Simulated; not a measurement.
# Phonons of Mo(100) film of 3 layers

Question: is the lattice of Mo(100) film of 3 layers stable, and if so, what are its coupling constant and resistivity?

Program: an electronic-structure code. Level of theory: DFT LDA, scalar-relativistic, plane waves, PAW. Results are calculated unless marked as measured.

## Step 1: The starting structure

The cell holds 3 atoms: 3 Mo. Its edges and angles: a = 3.150 Å, b = 3.150 Å, c = 14.150 Å, α = 90.0°, β = 90.0°, γ = 90.0°. It derives from Mo. Vacuum lies along c.

Coordinates:

```cif
data_structure
_symmetry_space_group_name_H-M 'P 1'
_symmetry_Int_Tables_number 1
_cell_length_a 3.1500
_cell_length_b 3.1500
_cell_length_c 14.1500
_cell_angle_alpha 90.000
_cell_angle_beta 90.000
_cell_angle_gamma 90.000
_cell_volume 140.40
loop_
_atom_site_label
_atom_site_type_symbol
_atom_site_fract_x
_atom_site_fract_y
_atom_site_fract_z
_atom_site_occupancy
Mo1 Mo 0.00000 0.00000 0.38869 1
Mo2 Mo 0.50000 0.50000 0.50000 1
Mo3 Mo 0.00000 0.00000 0.61131 1
```

## Step 2: Rough relaxation

The start is far from rest, so a relaxation with loose thresholds does the first part.

File input.yaml:

```yaml
crystal:
  lattice:
    - [3.15, 0.0, 0.0]
    - [0.0, 3.15, 0.0]
    - [0.0, 0.0, 14.15]
  atoms:
    - { symbol: Mo, position: [0.0, 0.0, 0.38869258] }
    - { symbol: Mo, position: [0.5, 0.5, 0.5] }
    - { symbol: Mo, position: [0.0, 0.0, 0.61130742] }
  periodic: [true, true, false]
kpoints:
  mp_grid: { grid: [6, 6, 1] }
hamiltonian:
  xc: lda
scf:
  occupations: { method: gaussian, width: 0.1 }
output:
  forces: true
  stress: true
  eigenvalues: true
relax:
  adjacent_minimum: "off"
  f_tol: 0.05
  max_steps: 80
  cell: { stress_2d_tol: 0.02 }
```

Run with:

```sh
dft run input.yaml --threads 4 --pin off --max-ram 16384MiB --backend cpu --events-out ev --progress --plain --runs-dir out
```

Numbers of over 12 decimals in the logs are rounded to 6 here.

Output:

```text
Warning: crystal.periodic: the lattice vector that does not repeat stood 0.000° off the slab's normal, 14.150 Å along it as the deck builds it. The run solves the slab on a vector along the normal, 30.100 Å long, with every atom where it was (on the deck's vector they left 11.00 Å outside them, and the widest stretch free of ions among them is 1.57 Å). A fractional position that the run reports is one of the run's ce [...]
The last accepted step is kept in <dir> (removed where the run ends without a failure and the disk answers)
crystal.periodic: the lattice vector that does not repeat stood 0.000° off the slab's normal, 14.150 Å along it as the deck builds it. The run solves the slab on a vector along the normal, 30.100 Å long, with every atom where it was (on the deck's vector they left 11.00 Å outside them, and the widest stretch free of ions among them is 1.57 Å). A fractional position that the run reports is one of the run's cell, which [...]
Engine: dft, aarch64-unknown-linux-gnu
Pseudopotentials: kind: paw
Pseudopotential: Mo, paw, valence charge 14, recommended cutoff 420 eV (normal), Mo.paw
Functional definition: SPW92
  exchange = slater_x
  correlation = pw_c
Crystal: 3 atoms, lattice volume = 298.667 Å³
Basis set: ecut = 420 eV, 5885 PW (Γ)
Bands: 26, of which v1, the nominal top of the filled ones, is band 21 counted from 1 (20 counted from 0)
Symmetry: 16 space group operations
Space group: P4/mmm (ITA 123), of the structure as read, at distance tolerance 6.7e-5 Å
k-points: 10 of 36
Non-local potential: Mo, projectors of the file, l = 0: 3, l = 1: 2, l = 2: 2, l = 3: 1
PAW form: soft (Blöchl's): semilocal exchange-correlation on the pseudo side does not see the compensation charge
PAW frozen core: Mo, regenerated for the run's functional, and the local potential with it (the file was generated under x = pbe(κ = 0.804, μ = 0.219515), c = pbe(β = 0.066725))
PAW one-centre angular grid: Mo, 590 points (default); XC on 64 Gauss nodes
Initial density: superposition of atomic densities (neutral atoms: chi_scale 0, normalization atom), corrected by the library's trained network
Initial wavefunctions: pseudopotential atomic-orbital guess
Functional: x = slater, c = lda
SCF iter   1: F=—  HF=-14523.304572 eV  |F-HF|=—  |Δ(HF+E_count)|=         —  Δρ=5.27e-3  dr2=1.01e-1  ethr=1.77e-3  ⟨swp⟩=10.3  Hψ=1668  notcnv=0
preconditioner: auto → LDOS  [metal: Δε(μ)=0.024 eV  Ē_g=3.166 eV  σ=0.100 eV  W_gap=0.14  n_scr=18 (ndim 8)  ℏωp=9.1 eV  f_vac=0.747  D(μ)=10.18/eV (n_scr^D=82)  β→1.0]
SCF iter   2: F=—  HF=-14523.290888 eV  |F-HF|=—  |Δ(HF+E_count)|=   1.37e-2  Δρ=3.09e-3  dr2=2.19e-2  ethr=2.41e-4  ⟨swp⟩=3.6  Hψ=664  notcnv=0  defer=3
SCF iter   3: F=—  HF=-14523.287364 eV  |F-HF|=—  |Δ(HF+E_count)|=   3.52e-3  Δρ=9.31e-4  dr2=4.36e-3  ethr=5.21e-5  ⟨swp⟩=3.2  Hψ=514  notcnv=0  defer=3
SCF iter   4: F=—  HF=-14523.286862 eV  |F-HF|=—  |Δ(HF+E_count)|=   5.02e-4  Δρ=3.33e-4  dr2=5.90e-4  ethr=1.04e-5  ⟨swp⟩=2.4  Hψ=377  notcnv=0  defer=3
SCF iter   5: F=—  HF=-14523.286947 eV  |F-HF|=—  |Δ(HF+E_count)|=   8.51e-5  Δρ=1.00e-4  dr2=7.04e-5  ethr=1.41e-6  ⟨swp⟩=3.1  Hψ=499  notcnv=0  defer=3
SCF iter   6: F=—  HF=-14523.287149 eV  |F-HF|=—  |Δ(HF+E_count)|=   2.02e-4  Δρ=4.70e-5  dr2=1.12e-5  ethr=1.68e-7  ⟨swp⟩=3.6  Hψ=527  notcnv=0  defer=3
SCF iter   7: F=—  HF=-14523.287150 eV  |F-HF|=—  |Δ(HF+E_count)|=   7.34e-7  Δρ=1.82e-5  dr2=2.39e-6  ethr=2.67e-8  ⟨swp⟩=3.3  Hψ=488  notcnv=0  defer=3
SCF iter   8: F=—  HF=-14523.287151 eV  |F-HF|=—  |Δ(HF+E_count)|=   1.44e-6  Δρ=6.93e-6  dr2=2.45e-7  ethr=5.68e-9  ⟨swp⟩=2.8  Hψ=431  notcnv=0  defer=3
SCF iter   9: F=-14523.287152 eV  HF=-14523.287152 eV  |F-HF|=1.09e-7  |Δ(HF+E_count)|=   3.69e-7  Δρ=3.54e-6  dr2=5.28e-8  ethr=2.38e-10  ⟨swp⟩=12.7  Hψ=1507  notcnv=0
SCF 1 converged in 9 iterations: F = -14523.287152 eV  dr2 = 5.28e-8
  greatest PAW one-centre occupation: 0.999 electrons in one spin orbital (limit 2), on the Mo atom at site 1 (counted from 0), in its partial waves of l = 0
relax step   1: F+E_penalty+E_count = -14523.28715163 eV  Δ(F+E_penalty+E_count) = +0.000e0 eV  max|allowed force component| = 1.984e0 eV/Å  Δτ_max = 0.0000 Å  P = -17.178 N/m  Ω = 298.667 Å³  fix = [c, alpha, beta]  reactions: c -0.000 N/m  (9 SCF iters, dr2 threshold 1.00e-7 eV, accepted)
Crystal: 3 atoms, lattice volume = 282.284 Å³
Basis set: ecut = 420 eV, 5509 PW (Γ)
Initial density: handed on by an earlier stage of this run
Initial wavefunctions: those handed on with the density
SCF iter   1: F=—  HF=-14524.094698 eV  |F-HF|=—  |Δ(HF+E_count)|=         —  Δρ=1.60e-2  dr2=1.61e0  ethr=3.10e-3  ⟨swp⟩=14.2  Hψ=1666  notcnv=0
preconditioner: auto → LDOS  [insulator: Δε(μ)=0.189 eV  Ē_g=3.975 eV  σ=0.100 eV  W_gap=0.55  n_scr=18 (ndim 8)  ℏωp=9.4 eV  f_vac=0.757  D(μ)=4.04/eV (n_scr^D=14)  ε∞_Penn≈6.6  β→1.0]
SCF iter   2: F=—  HF=-14524.226532 eV  |F-HF|=—  |Δ(HF+E_count)|=   1.32e-1  Δρ=1.99e-2  dr2=2.96e0  ethr=3.10e-3  ⟨swp⟩=3.5  Hψ=590  notcnv=0  defer=5
SCF iter   3: F=—  HF=-14523.909991 eV  |F-HF|=—  |Δ(HF+E_count)|=   3.17e-1  Δρ=2.54e-3  dr2=2.82e-2  ethr=3.10e-3  ⟨swp⟩=3.0  Hψ=482  notcnv=0  defer=5
SCF iter   4: F=—  HF=-14523.905228 eV  |F-HF|=—  |Δ(HF+E_count)|=   4.76e-3  Δρ=5.40e-4  dr2=1.19e-3  ethr=6.72e-5  ⟨swp⟩=3.4  Hψ=637  notcnv=0  defer=4
SCF iter   5: F=—  HF=-14523.905106 eV  |F-HF|=—  |Δ(HF+E_count)|=   1.22e-4  Δρ=1.69e-4  dr2=1.01e-4  ethr=2.82e-6  ⟨swp⟩=3.7  Hψ=561  notcnv=0  defer=4
SCF iter   6: F=—  HF=-14523.905332 eV  |F-HF|=—  |Δ(HF+E_count)|=   2.26e-4  Δρ=1.03e-4  dr2=5.38e-5  ethr=2.40e-7  ⟨swp⟩=3.1  Hψ=560  notcnv=0  defer=4
SCF iter   7: F=—  HF=-14523.905327 eV  |F-HF|=—  |Δ(HF+E_count)|=   4.37e-6  Δρ=3.19e-5  dr2=5.11e-6  ethr=1.28e-7  ⟨swp⟩=3.6  Hψ=576  notcnv=0  defer=4
SCF iter   8: F=—  HF=-14523.905329 eV  |F-HF|=—  |Δ(HF+E_count)|=   1.81e-6  Δρ=1.55e-5  dr2=2.54e-6  ethr=1.22e-8  ⟨swp⟩=3.5  Hψ=553  notcnv=0  defer=4
iter 9 did not close the SCF: its close was put off until two iterations running show no level that it waits for move by more than its bar (scf_convergence_deferred on its scf_iter line)
SCF iter   9: F=-14523.905329 eV  HF=-14523.905329 eV  |F-HF|=8.46e-8  |Δ(HF+E_count)|=   1.31e-8  Δρ=5.42e-6  dr2=1.57e-7  ethr=7.14e-10  ⟨swp⟩=10.8  Hψ=1832  notcnv=0
iter 10 did not close the SCF: its close was put off until two iterations running show no level that it waits for move by more than its bar (scf_convergence_deferred on its scf_iter line)
[...]
SCF iter   3: F=—  HF=-14524.109458 eV  |F-HF|=—  |Δ(HF+E_count)|=   6.27e-3  Δρ=1.46e-3  dr2=8.10e-3  ethr=8.12e-5  ⟨swp⟩=3.6  Hψ=562  notcnv=0
SCF iter   4: F=—  HF=-14524.108680 eV  |F-HF|=—  |Δ(HF+E_count)|=   7.78e-4  Δρ=5.29e-4  dr2=1.52e-3  ethr=1.93e-5  ⟨swp⟩=3.4  Hψ=460  notcnv=0
SCF iter   5: F=—  HF=-14524.108626 eV  |F-HF|=—  |Δ(HF+E_count)|=   5.44e-5  Δρ=1.81e-4  dr2=6.59e-5  ethr=3.61e-6  ⟨swp⟩=3.4  Hψ=455  notcnv=0
SCF iter   6: F=—  HF=-14524.108827 eV  |F-HF|=—  |Δ(HF+E_count)|=   2.01e-4  Δρ=7.58e-5  dr2=1.15e-5  ethr=1.57e-7  ⟨swp⟩=3.8  Hψ=611  notcnv=0
SCF iter   7: F=—  HF=-14524.108832 eV  |F-HF|=—  |Δ(HF+E_count)|=   5.47e-6  Δρ=2.54e-5  dr2=1.34e-6  ethr=2.73e-8  ⟨swp⟩=3.6  Hψ=504  notcnv=0
SCF iter   8: F=-14524.108834 eV  HF=-14524.108833 eV  |F-HF|=3.69e-7  |Δ(HF+E_count)|=   1.05e-6  Δρ=6.41e-6  dr2=8.57e-8  ethr=7.14e-10  ⟨swp⟩=11.9  Hψ=1634  notcnv=0
SCF 3 converged in 8 iterations: F = -14524.108834 eV  dr2 = 8.57e-8
relax step   3: F+E_penalty+E_count = -14524.10883357 eV  Δ(F+E_penalty+E_count) = -2.035e-1 eV  max|allowed force component| = 6.866e-2 eV/Å  Δτ_max = 0.1570 Å  P = -1.956 N/m  Ω = 264.645 Å³  energy of the carried Pulay correction = +3.825e-4 eV  fix = [c, alpha, beta]  reactions: c -0.000 N/m  (8 SCF iters, dr2 threshold 3.00e-7 eV, accepted)
[...]
relax step   4: F+E_penalty+E_count = -14524.13565348 eV  Δ(F+E_penalty+E_count) = -2.682e-2 eV  max|allowed force component| = 2.012e-1 eV/Å  Δτ_max = 0.0443 Å  P = +0.417 N/m  Ω = 255.515 Å³  energy of the carried Pulay correction = +4.932e-4 eV  fix = [c, alpha, beta]  reactions: c +0.000 N/m  (7 SCF iters, dr2 threshold 3.00e-7 eV, accepted)
[...]
relax step   5: F+E_penalty+E_count = -14524.14393168 eV  Δ(F+E_penalty+E_count) = -8.278e-3 eV  max|allowed force component| = 3.211e-2 eV/Å  Δτ_max = 0.0391 Å  P = +0.386 N/m  Ω = 251.447 Å³  energy of the carried Pulay correction = +5.437e-4 eV  fix = [c, alpha, beta]  reactions: c +0.000 N/m  (6 SCF iters, dr2 threshold 3.00e-7 eV, accepted)
[...]
relax step   6: F+E_penalty+E_count = -14524.14414703 eV  Δ(F+E_penalty+E_count) = -2.153e-4 eV  max|allowed force component| = 7.243e-3 eV/Å  Δτ_max = 0.0023 Å  P = -0.029 N/m  Ω = 252.306 Å³  energy of the carried Pulay correction = +5.330e-4 eV  fix = [c, alpha, beta]  reactions: c -0.000 N/m  (5 SCF iters, dr2 threshold 2.15e-7 eV, accepted)
[...]
relax step   7: F+E_penalty+E_count = -14524.14416384 eV  Δ(F+E_penalty+E_count) = -1.682e-5 eV  max|allowed force component| = 4.810e-3 eV/Å  Δτ_max = 0.0020 Å  P = -0.014 N/m  Ω = 252.095 Å³  energy of the carried Pulay correction = +5.356e-4 eV  fix = [c, alpha, beta]  reactions: c -0.000 N/m  (6 SCF iters, dr2 threshold 1.21e-9 eV, accepted)
Initial wavefunctions: pseudopotential atomic-orbital guess (no wavefunctions were taken with the density)
iter 1 solved again at ethr=1.54e-7 eV; its pass at ethr=3.10e-3 eV (dr2=6.47e-5 eV) is discarded
SCF iter   1: F=—  HF=-14524.143802 eV  |F-HF|=—  |Δ(HF+E_count)|=         —  Δρ=4.69e-5  dr2=4.90e-7  ethr=1.54e-7  ⟨swp⟩=7.5  Hψ=3220  notcnv=0
preconditioner: auto → LDOS  [insulator: Δε(μ)=0.126 eV  Ē_g=3.754 eV  σ=0.100 eV  W_gap=0.56  n_scr=18 (ndim 8)  ℏωp=9.9 eV  f_vac=0.740  D(μ)=4.22/eV (n_scr^D=16)  ε∞_Penn≈8.0  β→1.0]
SCF iter   2: F=—  HF=-14524.143797 eV  |F-HF|=—  |Δ(HF+E_count)|=   5.60e-6  Δρ=4.19e-6  dr2=3.79e-8  ethr=1.17e-9  ⟨swp⟩=3.8  Hψ=692  notcnv=0
SCF iter   3: F=—  HF=-14524.143797 eV  |F-HF|=—  |Δ(HF+E_count)|=   5.02e-9  Δρ=2.36e-6  dr2=2.64e-8  ethr=9.03e-11  ⟨swp⟩=3.3  Hψ=607  notcnv=0
SCF iter   4: F=—  HF=-14524.143797 eV  |F-HF|=—  |Δ(HF+E_count)|=   3.77e-9  Δρ=9.63e-7  dr2=2.35e-9  ethr=6.29e-11  ⟨swp⟩=3.7  Hψ=569  notcnv=0
SCF iter   5: F=—  HF=-14524.143797 eV  |F-HF|=—  |Δ(HF+E_count)|=  5.58e-10  Δρ=1.79e-7  dr2=1.07e-10  ethr=5.60e-12  ⟨swp⟩=3.4  Hψ=580  notcnv=0
SCF iter   6: F=—  HF=-14524.143797 eV  |F-HF|=—  |Δ(HF+E_count)|=  3.64e-12  Δρ=5.94e-8  dr2=1.30e-11  ethr=1.00e-12  ⟨swp⟩=2.3  Hψ=372  notcnv=0
SCF iter   7: F=-14524.143797 eV  HF=-14524.143797 eV  |F-HF|=2.00e-11  |Δ(HF+E_count)|=  6.91e-11  Δρ=1.18e-8  dr2=4.20e-13  ethr=1.00e-12  ⟨swp⟩=14.0  Hψ=1986  notcnv=0
SCF 8 converged in 7 iterations: F = -14524.143797 eV  dr2 = 4.20e-13
relax step   8: F+E_penalty+E_count = -14524.14379687 eV  Δ(F+E_penalty+E_count) = +3.670e-4 eV  max|allowed force component| = 4.674e-3 eV/Å  Δτ_max = 0.0000 Å  P = -0.016 N/m  Ω = 252.095 Å³  fix = [c, alpha, beta]  reactions: c -0.000 N/m  stress off target by 1.62e-2 N/m on what of the cell is left free  SCF on the basis re-selected at this cell (its energy is not comparable with the rows above)  (7 SCF iters)
basis re-selected at this cell: Δ(F+E_penalty+E_count) = +3.670e-4 eV, ΔP = -0.002 N/m vs the last step (what re-selecting the basis moved, of the pressure what is left beyond the Pulay correction that the steps carried, after the strain that the cell walked since its last selection, with what the two solves' SCF thresholds leave and, on support functions, any second-order correction that the steps lacked; it is no measure of the basis error at this ecutwfc). The dense FFT grid was sized anew with the basis: this SCF ran on 20×20×216 points, the steps before it on 24×24×216, so part of this shift can come from that change (see relax.cell in the input reference). [rest of the remark cut]
SCF converged after 7 iterations
Free energy (F): -14524.143797 eV
Harris-Foulkes:  -14524.143797 eV  (|F-HF|=2.00e-11)
Internal energy: -14524.122693 eV  (E = F + TS)
E sigma→0 (E₀):  -14524.133245 eV
Entropy (-TS):   -0.021104 eV (-7.035 meV/atom)
Fermi energy:    -4.640136 eV
--- Per-component energies (eV) ---
  E_band       = -1234.861478
  E_kinetic    = 1328.915917
  E_local      = -115259.522700  (includes V_loc(G=0)·N_el)
  E_nonlocal   = 449.281277
  E_hartree    = 56687.597719
  E_xc         = -545.268168
  E_vxc        = -683.401922  (∫ρ·V_xc dr)
  E_paw        = -9270.403637  (= ΣΔE_a)
  E_vpaw       = -445.329487  (= ΣTr[D̂ρ^β])
  E_aug_tail   = 0.000089  (compensation charges beyond the density's cutoff)
  E_ewald      = 52083.858362
  E_core_change = 1.418449  (= ΣΔE_core)
  E_smearing   = -0.021104  (= −TS)
  E_closure    = -0.000000  (closes the sum)
  Σ components = -14524.143797   (vs F -14524.143797, Δ=0.00e0)
--- Forces (eV/Å), atoms counted from 1 ---
  atom   1  Mo    -0.00000000    -0.00000000     0.00467438
  atom   2  Mo    -0.00000000    -0.00000000     0.00000000
  atom   3  Mo     0.00000000     0.00000000    -0.00467438
  max |Σ_I F_I| component: 6.62e-23 eV/Å
--- 2D stress c σ (N/m, compression-positive) ---
       -0.016211       0.000000       0.000000
        0.000000      -0.016211      -0.000000
        0.000000      -0.000000      -0.000000
  P = ½ c Tr σ = -0.0162 N/m
--- Band table (eV; the first three rows and the last of 10) ---
  k-point 0: bands = [... 17 lower, -5.8301, -5.8301, -5.2444, -5.0321, -4.7678, -4.3629, -4.0120, -4.0120, ... 1 higher]
  k-point 1: bands = [... 17 lower, -5.9591, -5.8465, -5.7487, -5.5292, -4.7187, -4.4526, -3.4736, -3.2786, ... 1 higher]
  k-point 2: bands = [... 17 lower, -6.4629, -6.0565, -5.9393, -4.9116, -4.3649, -4.1754, -4.1017, -3.5922, ... 1 higher]
  k-point 9: bands = [... 17 lower, -6.4975, -6.4975, -3.1269, -2.8719, -2.8719, -2.1914, -1.4837, -1.0144, ... 1 higher]
--- Relaxed structure (7 steps of the walk, 7 accepted, 1 SCFs on fresh bases) ---
  F+E_penalty+E_count = -14524.14379687 eV   max|allowed force component| = 4.674e-3 eV/Å   (the final SCF, on the basis selected at the relaxed cell)
  cell:  # Å, volume = 252.0950 Å³
    - [2.894002, 0, 0]
    - [0, 2.894002, 0]
    - [0, 0, 30.100000]
  atoms:
    - { symbol: Mo, position: [0, 0, 0.181231] }
    - { symbol: Mo, position: [0.5, 0.5, 0.235050] }
    - { symbol: Mo, position: [0, 0, 0.288869] }
```

Run time: 12 s. Hardware: 4 threads of Arm Neoverse V1, shared host; peak memory 0.54 GiB; 45 s of CPU time.

Relaxation path:

```tsv
step	energy less that of the first step (eV)	largest force component (eV/Å)	volume (Å³)
1	0.0000	1.9837	298.67
2	-0.6182	1.1453	282.28
3	-0.8217	0.0687	264.64
4	-0.8485	0.2012	255.52
5	-0.8568	0.0321	251.45
6	-0.8570	0.0072	252.31
7	-0.8570	0.0048	252.09
8*	-0.8566	0.0047	252.09
```

Relaxation steps marked * repeat the geometry before them on a plane-wave basis chosen anew for their cell, so energy and pressure can jump there.

The run keeps the 16 symmetry operations that it works with, so distortions that break them were not tested.

```tsv
cell as run	before	after	change
a (Å)	3.150	2.894	-8.1 %
b (Å)	3.150	2.894	-8.1 %
```

The atoms that moved most (Å, along periodic axes as changes of fractional coordinates times the final cell, across vacuum about the mean position):

```tsv
atom	dx	dy	dz	length
Mo3	0.000	0.000	0.045	0.045
Mo1	0.000	0.000	-0.045	0.045
```

The relaxed structure:

```cif
data_structure
_symmetry_space_group_name_H-M 'P 1'
_symmetry_Int_Tables_number 1
_cell_length_a 2.8940
_cell_length_b 2.8940
_cell_length_c 30.1000
_cell_angle_alpha 90.000
_cell_angle_beta 90.000
_cell_angle_gamma 90.000
_cell_volume 252.09
loop_
_atom_site_label
_atom_site_type_symbol
_atom_site_fract_x
_atom_site_fract_y
_atom_site_fract_z
_atom_site_occupancy
Mo1 Mo 0.00000 0.00000 0.18123 1
Mo2 Mo 0.50000 0.50000 0.23505 1
Mo3 Mo 0.00000 0.00000 0.28887 1
```

Numbers from this step:

```yaml
metallic_on_mesh: yes
gap_on_the_k_mesh: 0 eV
```

The relaxation ends with a largest force component of 0.0047 eV/Å.

[end of part 1 of 3]

[Logs are printed without paths, hosts, clocks, repeated set-up lines and the standing remarks that a program may print on its own settings, such as how far it seeks lower states.]

[Hosts, paths, dates, database ids (printed as entryN), source tags and the programs' standing remarks are cut or masked in the printed files.]
